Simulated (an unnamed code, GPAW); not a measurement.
# 1T-PdTe2 monolayer: simulated STM images, part 2 of 3

Wanted: filled- and empty-state images of 1T-PdTe2 monolayer, with its work function.

GPAW 26.7.0 and the unnamed code; unnamed-code plane waves; layer without images along its normal, relaxation of atoms and in-plane cell (the session's first sound run).

So far. Step 2 (Relaxing the atoms): The relaxation lowered the energy of the cell by 0.108 eV.

### Step 3. Plane waves, PBE

The work function is the vacuum plateau of the electrostatic potential less the Fermi level; a dipole layer lets the two faces have plateaus of their own.

This step: GPAW, PAW setups; slab in vacuum (GPAW 26.7.0).

The cell differs from the one that the last finished run ended in (c 28.882 → 18.762 Å).

Input file run.py:

```python
import json
import numpy as np
from ase import Atoms
from ase.dft.stm import STM
from gpaw import GPAW, PW

slab = Atoms(
    ['Te', 'Pd', 'Te'],
    positions=[
        [2.01347, 1.16248, 8.00000],
        [0.00000, 0.00000, 9.38101],
        [-0.00000, 2.32496, 10.76203]],
    cell=[[4.02694, 0.0, -0.0], [-2.01347, 3.48744, 0.0], [-0.0, -0.0, 18.762]],
    pbc=[True, True, False])

slab.calc = GPAW(mode=PW(400), xc='PBE', kpts={'size': (9, 9, 1), 'gamma': True},
                 occupations={'name': 'fermi-dirac', 'width': 0.05}, nbands='140%',
                 convergence={'density': 1e-05}, maxiter=200,
                 poissonsolver={'dipolelayer': 'xy'},
                 symmetry={'tolerance': 1e-3}, txt='slab.txt')
result = {}
energy = slab.get_potential_energy()
fermi = slab.calc.get_fermi_level()
v = slab.calc.get_electrostatic_potential().mean((0, 1)) - fermi
n = slab.calc.get_pseudo_density().mean((0, 1))
L = slab.cell[2, 2]
z = np.arange(len(v)) * L / len(v)
low, high = slab.positions[:, 2].min(), slab.positions[:, 2].max()
below, above = np.interp([low - 5.8, high + 5.8], z, v)
slopes = [np.interp(x, z, np.gradient(v, z)) for x in (low - 5.8, high + 5.8)]
eps = np.array([[slab.calc.get_eigenvalues(k, s) for k in range(len(slab.calc.get_ibz_k_points()))]
                for s in range(slab.calc.get_number_of_spins())]) - fermi
top, bottom = eps[eps < 0].max(), eps[eps > 0].min()
dipole = slab.get_dipole_moment()[2]
print(f'energy {energy:.4f} eV, Fermi level {fermi:.4f} eV, dipole {dipole:.5f} e A')
print(f'potential 5.8 A off the faces, from the Fermi level: lower {below:.4f} eV, upper {above:.4f} eV')
print(f'slope of the potential there: lower {slopes[0]:.5f}, upper {slopes[1]:.5f} eV/A')
print(f'nearest levels on the mesh: {top:.4f} and {bottom:.4f} eV')
print('magnetic moment', round(slab.get_magnetic_moment(), 3))
result.update(energy=energy, fermi=fermi, dipole=dipole, below=below, above=above, slopes=slopes, edges=[top, bottom],
              z=z.tolist(), v=v.tolist(), n=n.tolist(), positions=slab.positions.tolist(),
              forces=slab.get_forces(apply_constraint=False).tolist(), moments=slab.get_magnetic_moments().tolist())

# Images need the states of the whole zone, up to time reversal
slab.calc = slab.calc.fixed_density(symmetry={'point_group': False}, txt='states.txt',
                                    convergence={'bands': 'CBM+1.8'})
stm = STM(slab)
result['stm'] = []
for bias in [-2.0, -1.0, 1.5]:
    height = high + 4.0
    current = stm.get_averaged_current(bias, height)
    x, y, h = stm.scan(bias, current)
    i, f = divmod(height / L * stm.ldos.shape[2], 1)
    I = abs((1 - f) * stm.ldos[:, :, int(i)] + f * stm.ldos[:, :, int(i) + 1])
    print(f'bias {bias} V: mean current at 4.0 A {current:.4e}, corrugation {np.ptp(h):.4f} A')
    result['stm'].append(dict(bias=bias, current=current, h=(h - high).tolist(), I=I.tolist()))
json.dump(result, open('result.json', 'w'))
```

Command:

```bash
> OMP_NUM_THREADS=1 OPENBLAS_NUM_THREADS=1 python run.py
```

Numbers of over 12 decimals in the logs are rounded to 6 here.

What it wrote:

```text
energy -10.9694 eV, Fermi level -1.0811 eV, dipole -0.00026 e A
potential 5.8 A off the faces, from the Fermi level: lower 4.5452 eV, upper 4.5411 eV
slope of the potential there: lower 0.00003, upper -0.00003 eV/A
nearest levels on the mesh: -0.0909 and 0.1548 eV
magnetic moment 0.0
bias -2.0 V: mean current at 4.0 A 1.9633e-05, corrugation 0.3224 A
bias -1.0 V: mean current at 4.0 A 1.4315e-05, corrugation 0.2614 A
bias 1.5 V: mean current at 4.0 A 3.0331e-05, corrugation 0.3289 A
```

Numbers from this step:

```yaml
dipole_along_the_normal: -2.61e-4 e·Å
levels_nearest_the_fermi_level_on_the_mesh: -0.09089, 0.1548 eV from the Fermi level
upper_work_function: 4.541 eV
lower_work_function: 4.545 eV
corrugation_minus_2: 0.3224 Å
corrugation_minus_1: 0.2614 Å
corrugation_1p5: 0.3289 Å
```

Electrostatic potential energy of an electron (without an applied field's), less the Fermi level, planar mean against z:

z (Å), electrostatic potential energy of an electron (without an applied field's), less the Fermi level, planar mean (eV) and a bar from the least value:
```
      0.0        4.5 ##############################
      0.5        4.5 ##############################
      1.0        4.5 ##############################
      1.5        4.5 ##############################
      2.0        4.5 ##############################
      2.5        4.5 ##############################
      3.0        4.5 ##############################
      3.5        4.5 ##############################
      4.0        4.5 ##############################
      4.5        4.5 ##############################
      5.0        4.5 ##############################
      5.5        4.5 ##############################
      6.0        4.3 ##############################
      6.5        3.7 #############################
      7.0        1.3 #########################
      7.5       -6.3 ##############
      8.0      -15.4 
      8.5       -8.6 ##########
      9.0       -7.9 ###########
      9.5      -10.4 ########
     10.0       -6.5 #############
     10.5      -12.9 ####
     11.0      -12.5 ####
     11.5       -1.7 #####################
     12.0        2.8 ###########################
     12.5        4.1 #############################
     13.0        4.4 ##############################
     13.5        4.5 ##############################
     14.0        4.5 ##############################
     14.5        4.5 ##############################
     15.0        4.5 ##############################
     15.5        4.5 ##############################
     16.0        4.5 ##############################
     16.5        4.5 ##############################
     17.0        4.5 ##############################
     17.5        4.5 ##############################
     18.0        4.5 ##############################
     18.5        4.5 ##############################
```

The pseudo valence density, planar mean oscillates, so the rows of the table below give means over windows of 1 Å about each position, cut where the curve ends. Its maxima inside the range that stand out by 2 % of the span (Å: e/Å³): 7.5: 0.234, 9.4: 1.38, 11.3: 0.234. Its minima: 7.9: 0.103, 10.8: 0.103.

The pseudo valence density, planar mean by z; means over each step:

```csv
z (Å),"pseudo valence density, planar mean (e/Å³)"
4,6.5e-5
5,8.5e-4
6,0.0122
7,0.125
8,0.197
9,0.810
10,0.582
11,0.178
12,0.0815
13,0.00629
14,4.5e-4
15,3.5e-5
```

Tip height over the top atom over a1 and a2. Sample bias -2 V, constant current at the mean current 4.0 Å over the top atom.

Values in Å, 12 rows by 16 columns, each cell a mean:
```
3.85 3.88 3.93 3.97 4.01 4.04 4.06 4.07 4.06 4.05 4.03 4.00 3.96 3.91 3.87 3.84
3.90 3.94 3.98 4.02 4.07 4.09 4.11 4.11 4.10 4.08 4.04 4.00 3.96 3.91 3.88 3.87
3.95 3.99 4.04 4.08 4.11 4.13 4.14 4.13 4.11 4.08 4.04 4.00 3.95 3.92 3.90 3.91
4.00 4.04 4.08 4.12 4.14 4.15 4.15 4.13 4.11 4.07 4.03 3.99 3.95 3.93 3.93 3.96
4.02 4.06 4.10 4.13 4.14 4.14 4.13 4.11 4.07 4.04 4.00 3.97 3.94 3.94 3.96 3.99
4.03 4.07 4.10 4.12 4.12 4.12 4.10 4.07 4.03 4.00 3.98 3.95 3.94 3.95 3.97 4.00
4.03 4.05 4.07 4.08 4.08 4.07 4.04 4.02 3.99 3.97 3.95 3.93 3.94 3.95 3.98 4.00
4.01 4.02 4.03 4.03 4.03 4.01 4.00 3.98 3.96 3.94 3.93 3.93 3.94 3.95 3.97 3.99
3.97 3.98 3.98 3.98 3.97 3.96 3.96 3.95 3.94 3.93 3.93 3.93 3.93 3.94 3.95 3.96
3.91 3.91 3.91 3.91 3.92 3.93 3.94 3.94 3.95 3.95 3.95 3.95 3.94 3.93 3.93 3.92
3.86 3.86 3.87 3.89 3.92 3.94 3.96 3.98 3.98 3.99 3.98 3.97 3.95 3.92 3.90 3.87
3.83 3.84 3.87 3.91 3.95 3.98 4.00 4.01 4.02 4.02 4.01 3.99 3.95 3.91 3.88 3.84
```
Columns: a1 from 0 to 0.95; rows upwards: a2 from 0 to 0.95.

Local density of states summed over the bias window over a1 and a2. Sample bias -2 V, constant height 4.0 Å over the top atom.

Values in units of 1e-5 arbitrary, 12 rows by 16 columns, each cell a mean:
```
1.5 1.5 1.7 1.8 2.0 2.2 2.3 2.3 2.3 2.3 2.1 2.0 1.8 1.6 1.5 1.4
1.6 1.7 1.9 2.1 2.3 2.5 2.6 2.6 2.5 2.4 2.2 2.0 1.8 1.6 1.5 1.5
1.7 1.9 2.2 2.4 2.6 2.7 2.8 2.7 2.6 2.4 2.2 2.0 1.7 1.6 1.6 1.6
2.0 2.2 2.4 2.6 2.8 2.8 2.8 2.7 2.6 2.3 2.1 1.9 1.7 1.7 1.7 1.8
2.1 2.3 2.5 2.7 2.8 2.8 2.7 2.6 2.4 2.2 2.0 1.8 1.7 1.7 1.8 1.9
2.2 2.3 2.5 2.6 2.7 2.6 2.5 2.4 2.2 2.0 1.8 1.7 1.7 1.7 1.8 2.0
2.1 2.3 2.4 2.4 2.4 2.3 2.2 2.1 1.9 1.8 1.7 1.7 1.7 1.7 1.8 2.0
2.0 2.1 2.1 2.1 2.1 2.0 2.0 1.9 1.8 1.7 1.7 1.7 1.7 1.7 1.8 1.9
1.8 1.8 1.9 1.8 1.8 1.8 1.8 1.7 1.7 1.7 1.7 1.7 1.7 1.7 1.7 1.8
1.6 1.6 1.6 1.6 1.6 1.7 1.7 1.7 1.7 1.7 1.7 1.7 1.7 1.7 1.6 1.6
1.5 1.5 1.5 1.5 1.6 1.7 1.8 1.8 1.9 1.9 1.9 1.8 1.7 1.6 1.5 1.5
1.4 1.4 1.5 1.6 1.7 1.9 2.0 2.1 2.1 2.1 2.0 1.9 1.7 1.6 1.5 1.4
```
Columns: a1 from 0 to 0.95; rows upwards: a2 from 0 to 0.95.

Tip height over the top atom over a1 and a2. Sample bias -1 V, constant current at the mean current 4.0 Å over the top atom.

Ten even steps from '_' (3.87 Å) to '@' (4.13 Å):
```
____..::--==++************++==--::..____
__..::--==++**##########**++==--::..____
..::--==++**##%%%%%%%%##**++==--::..____
::--==++**%%%%@@@@@@%%%%**++==--::......
--==++**%%%%@@@@@@@@%%%%**++==--::::::::
==++**##%%@@@@@@@@@@%%##**++==--::::::--
++**##%%@@@@@@@@@@@@%%##**++==--::::--==
++**##%%@@@@@@@@@@%%##**++==--::::::--==
++**##%%@@@@@@@@%%##**++==----::::----==
++**##%%%%%%%%%%##**++====--::::::--====
++**####%%%%####**++====--::::::::--====
++**************++====--::::::::::--====
++++++++++++++++==----::::::::::::----==
================----::::::::::::::----==
----------------::::::::::::::::::::----
::::::::::::::::::::::::::::::::::::::::
..........::::::::------------::::::::..
________..::::------======------::::..__
________..::--================--::..____
______..::--==++++++++++++++==--::..____
```
Columns: a1 from 0 to 0.95; rows upwards: a2 from 0 to 0.95.

Local density of states summed over the bias window over a1 and a2. Sample bias -1 V, constant height 4.0 Å over the top atom.

Ten even steps from '0' (1.13 × 1e-5 arbitrary) to '9' (1.97 × 1e-5 arbitrary):
```
00012345555554321000
00123456676654321000
01234677887764321000
12346788988764321000
23467899998764321001
34578999998754321112
35678999987653211112
45689999986543211123
45788998875432111123
45678887654322111223
45677776543221111223
45566655432211111223
34444443322111111223
33333332211111111122
22222221111111111112
11111111111111111111
00000011112222111100
00000011222222211000
00000122333333221000
00001233444443321000
```
Columns: a1 from 0 to 0.95; rows upwards: a2 from 0 to 0.95.

Tip height over the top atom over a1 and a2. Sample bias 1.5 V, constant current at the mean current 4.0 Å over the top atom.

Ten even steps from '0' (3.84 Å) to '9' (4.17 Å):
```
12234556666665543221
22345567777765543222
23456778888776543222
34567889998876543222
45578899998875543223
45678999998765432223
56789999998765432234
56789999987654322234
56789999876543211234
56788888765432111234
56778877654321001234
56677766543210001234
55566555432100001234
45555544321000001234
44444433211000011233
33333322211111112223
22222222222222222222
22222223333333332222
11222334444444433222
11223445555555443221
```
Columns: a1 from 0 to 0.95; rows upwards: a2 from 0 to 0.95.

Local density of states summed over the bias window over a1 and a2. Sample bias 1.5 V, constant height 4.0 Å over the top atom.

Values in units of 1e-5 arbitrary, 12 rows by 16 columns, each cell a mean:
```
2.5 2.6 2.8 3.0 3.2 3.4 3.6 3.6 3.6 3.5 3.3 3.1 2.9 2.7 2.5 2.4
2.6 2.8 3.1 3.3 3.7 3.9 4.0 4.0 3.9 3.7 3.5 3.2 2.9 2.7 2.5 2.5
2.8 3.1 3.4 3.7 4.1 4.3 4.4 4.3 4.1 3.8 3.5 3.2 2.8 2.6 2.5 2.6
3.1 3.4 3.8 4.1 4.4 4.5 4.5 4.3 4.0 3.6 3.3 3.0 2.7 2.5 2.6 2.7
3.2 3.6 3.9 4.2 4.4 4.5 4.3 4.1 3.7 3.4 3.0 2.7 2.5 2.5 2.6 2.8
3.3 3.6 3.9 4.1 4.2 4.2 4.0 3.7 3.3 3.0 2.7 2.4 2.4 2.4 2.6 2.9
3.3 3.5 3.7 3.8 3.8 3.6 3.4 3.2 2.8 2.5 2.3 2.3 2.3 2.4 2.6 2.9
3.1 3.3 3.4 3.4 3.3 3.2 3.0 2.7 2.5 2.3 2.2 2.2 2.3 2.4 2.6 2.9
2.9 3.0 3.0 3.0 2.9 2.8 2.6 2.5 2.3 2.2 2.2 2.2 2.3 2.4 2.6 2.7
2.7 2.7 2.7 2.7 2.6 2.5 2.5 2.4 2.4 2.4 2.4 2.4 2.4 2.5 2.5 2.6
2.5 2.5 2.5 2.5 2.6 2.6 2.7 2.7 2.7 2.7 2.7 2.7 2.6 2.5 2.5 2.5
2.4 2.4 2.5 2.6 2.8 2.9 3.0 3.1 3.1 3.1 3.0 2.9 2.8 2.6 2.5 2.4
```
Columns: a1 from 0 to 0.95; rows upwards: a2 from 0 to 0.95.

The potential is flat to 3.1e-5 eV/Å where it is read, so the vacuum is wide enough. The geometry is the other program's minimum; here the largest force on a free atom is 0.049 eV/Å.

### Step 4. A second plane-wave code

A second program with its own datasets checks the number independently.

This step: unnamed-code plane waves; slab in vacuum with a dipole correction (unnamed code).

Input file input.yaml:

```yaml
crystal:
  lattice:
    - [4.0269449544, 0.0, 0.0]
    - [-2.0134724772, 3.4874366301, 0.0]
    - [0.0, 0.0, 28.8819959356]
  atoms:
    - { symbol: Te, position: [0.6666666667, 0.3333333333, 0.2731627803] }
    - { symbol: Pd, position: [0.0, 0.0, 0.3209784741] }
    - { symbol: Te, position: [0.3333333333, 0.6666666667, 0.3687941679] }
kpoints:
  mp_grid: { grid: [9, 9, 1] }
hamiltonian:
  xc: pbe
scf:
  occupations: { method: fermi_dirac, width: 0.05 }
efield:
  axis: 3
  dipole_correction: true
  ramp_width: 0.05
output:
  forces: true
  band_densities:
    - { e_range: [-2.0, 0] }
    - { e_range: [-1.0, 0] }
    - { e_range: [0, 1.5] }
  write_potential: true
  write_density: true
  volumetric_format: npy
```

Command:

```bash
> dft run input.yaml --threads 4 --pin off --max-ram 8192MiB --backend cpu --events-out ev --progress --plain --runs-dir out
```

What it wrote:

```text
[...]
Crystal: 3 atoms, lattice volume = 405.611 Å³
Basis set: ecut = 420 eV, 7981 PW (Γ), exchange–correlation on 54×54×400 points (8 copies of the dense FFT grid, shifted against one another)
Bands: 30, of which v1, the nominal top of the filled ones, is band 25 counted from 1 (24 counted from 0)
Symmetry: 6 space group operations
k-points: 12 of 81 (time reversal used)
[...]
SCF iter   1: F=—  HF=-20933.493401 eV  |F-HF|=—  |Δ(HF+E_count)|=         —  Δρ=1.96e-3  dr2=2.67e-2  ethr=1.77e-3  p=-0.000 e·Å  D=-2.28e-7 V/Å  ΔV_dip=0.00 eV  dr2_dipole=4.69e-9  V_vac-E_F(+/−)=4.58/4.58 eV  ⟨swp⟩=11.7  Hψ=1993  notcnv=0
efield: sawtooth ramp at fractional position 0.7960 (placed from the atoms, in the widest stretch of the axis that holds none; the zero of the levels goes with the place), width 0.0500; the density the first Hamiltonian is built on has a dipole p = -0.000 e·Å; the dipole correction subtracts the counter field D = -2.28e-7 V/Å, which shifts the + side's vacuum level by +0.00 eV against the − side's; the planar-averaged density in the ramp window peaks in size at 1.1e-6 e/Å³
[...]
SCF iter   2: F=—  HF=-20933.501306 eV  |F-HF|=—  |Δ(HF+E_count)|=   7.91e-3  Δρ=3.23e-3  dr2=7.47e-2  ethr=5.33e-5  p=0.000 e·Å  D=2.77e-5 V/Å  ΔV_dip=-0.00 eV  dr2_dipole=5.09e-8  V_vac-E_F(+/−)=4.59/4.59 eV  ⟨swp⟩=3.6  Hψ=874  notcnv=0  defer=1
[...]
SCF iter   7: F=-20933.491394 eV  HF=-20933.491394 eV  |F-HF|=1.57e-8  |Δ(HF+E_count)|=   1.12e-7  Δρ=1.38e-6  dr2=1.31e-8  ethr=1.96e-10  p=-0.000 e·Å  D=-1.28e-6 V/Å  ΔV_dip=0.00 eV  dr2_dipole=3.58e-10  V_vac-E_F(+/−)=4.52/4.52 eV  ⟨swp⟩=8.9  Hψ=2484  notcnv=0
SCF 1 converged in 7 iterations: F = -20933.491394 eV  dr2 = 1.31e-8
[...]
NSCF: frozen V_eff on 11 k-points
efield: sawtooth ramp at fractional position 0.7960 (kept from the solve that this one continues, or follows in the run), width 0.0500; the density the first Hamiltonian is built on has a dipole p = -0.000 e·Å; the dipole correction subtracts the counter field D = -1.28e-6 V/Å, which shifts the + side's vacuum level by +0.00 eV against the − side's; the planar-averaged density in the ramp window peaks in size at 1.5e-6 e/Å³
WARN: The output density's exchange-correlation potential varies sharply where the density is thin. Do not read a vacuum level from v_tot or v_xc, or from such a field of the output density. On a cell that repeats whose density bears no net charge and no dipole along the vacuum's axis use v_es (v_loc + v_h of the components); under efield.dipole_correction with no amplitude use v_es + v_field, which holds any externa [...]
SCF converged after 7 iterations
an eigenvalue changed by more than its tolerance at an iteration that met the thresholds in force, so the SCF went on 1 time: the last check found none over its tolerance
Free energy (F): -20933.491394 eV
[...]
Internal energy: -20933.488423 eV  (E = F + TS)
E sigma→0 (E₀):  -20933.489909 eV
Entropy (-TS):   -0.002970 eV (-0.990 meV/atom)
Fermi energy:    -1.394644 eV
Dipole field:    D = 0.000017 V/Å  (p = 0.000037 e·Å, saw-weighted, corrected)
Work function:   Φ+ = 4.5240 eV   Φ− = 4.5245 eV
Levels:          The Fermi level and band energies are counted from a zero that moves with the ramp; work functions are not
[...]
--- Forces (eV/Å), atoms counted from 1 ---
  atom   1  Te    -0.00000000    -0.00000000    -0.00111205
  atom   2  Pd     0.00000000    -0.00000000     0.00000719
  atom   3  Te     0.00000000     0.00000000     0.00111085
  max |Σ_I F_I| component: 5.98e-6 eV/Å
--- Band table (eV; the first three rows and the last of 12) ---
  k-point 0: bands = [... 21 lower, -3.4500, -2.1714, -1.4870, -1.4870, 0.1738, 0.1738, 2.3677, 2.5563, ... 1 higher]
  k-point 1: bands = [... 21 lower, -3.5816, -2.0930, -1.9268, -1.6681, -0.4923, 0.0773, 2.6152, 2.8007, ... 1 higher]
  k-point 2: bands = [... 21 lower, -3.9691, -2.8960, -2.1929, -1.8523, -1.2373, -0.0197, 2.9103, 3.1869, ... 1 higher]
  k-point 11: bands = [... 21 lower, -4.7160, -3.8902, -3.4835, -3.4835, -0.8930, -0.8930, 3.5265, 4.9606, ... 1 higher]
--- Band densities, each state counted as filled ---
  window                                       electrons  max residual (eV)  cut levels
  e_range: [-2, 0]                              3.925926             3.2e-9           0
  e_range: [-1, 0]                              1.407407             3.2e-9           0
  e_range: [0, 1.5]                             3.950617             1.2e-6           0
```

The job ended after 4.8 s (4 threads; peak memory 0.76 GiB; 18 s of CPU time).

Numbers from this step:

```yaml
symmetry_operations: 6
upper_work_function: 4.524 eV
lower_work_function: 4.525 eV
dipole_along_the_normal: 3.72e-5 e·Å
dipole_field: 1.66e-5 V/Å
vacuum_level_above: 3.129 eV
vacuum_level_below: 3.130 eV
corrugation_e_range_minus_2_0_4: 0.2966 Å
decay_e_range_minus_2_0: 1.196 Å⁻¹
apparent_barrier_e_range_minus_2_0: 5.453 eV, hbar² kappa² / 2m (holds the in-plane momentum too)
corrugation_e_range_minus_1_0_4: 0.2347 Å
decay_e_range_minus_1_0: 1.129 Å⁻¹
apparent_barrier_e_range_minus_1_0: 4.857 eV, hbar² kappa² / 2m (holds the in-plane momentum too)
corrugation_e_range_0_1p5_4: 0.3156 Å
decay_e_range_0_1p5: 1.142 Å⁻¹
apparent_barrier_e_range_0_1p5: 4.966 eV, hbar² kappa² / 2m (holds the in-plane momentum too)
```

Electrostatic potential energy of an electron (with the applied field's), less the Fermi level, planar mean against z:

```csv
z (Å),"electrostatic potential energy of an electron (with the applied field's), less the Fermi level, planar mean (eV)"
0,4.52
1,4.52
2,4.52
3,4.52
4,4.52
5,4.50
6,4.22
7,0.0638
8,0.105
9,-7.94
10,-5.72
11,-0.913
12,3.25
13,4.43
14,4.52
15,4.52
16,4.52
17,4.52
18,4.52
19,4.52
20,4.52
21,4.52
22,4.52
23,4.52
24,4.52
25,4.52
26,4.52
27,4.52
28,4.52
```

The valence density, planar mean oscillates, so the rows of the table below give means over windows of 1 Å about each position, cut where the curve ends. Its maxima inside the range that stand out by 2 % of the span (Å: e/Å³): 7.9: 1.09, 9.2: 1.30, 10.7: 1.09. Its minima: 8.5: 0.514, 10.0: 0.525.

The valence density, planar mean by z; means over each step:

z (Å), valence density, planar mean (e/Å³) and a bar:
```
        4       0.00 
        5       0.00 
        6       0.02 
        7       0.21 ######
        8       0.86 ##########################
        9       0.98 ##############################
       10       0.76 #######################
       11       0.67 ####################
       12       0.06 ##
       13       0.00 
       14       0.00 
       15       0.00
```

[end of part 2 of 3]

[Logs are printed without paths, hosts, clocks, repeated set-up lines and the standing remarks that a program may print on its own settings, such as how far it seeks lower states.]

[Hosts, paths, dates, database ids (printed as entryN), source tags and the programs' standing remarks are cut or masked in the printed files.]
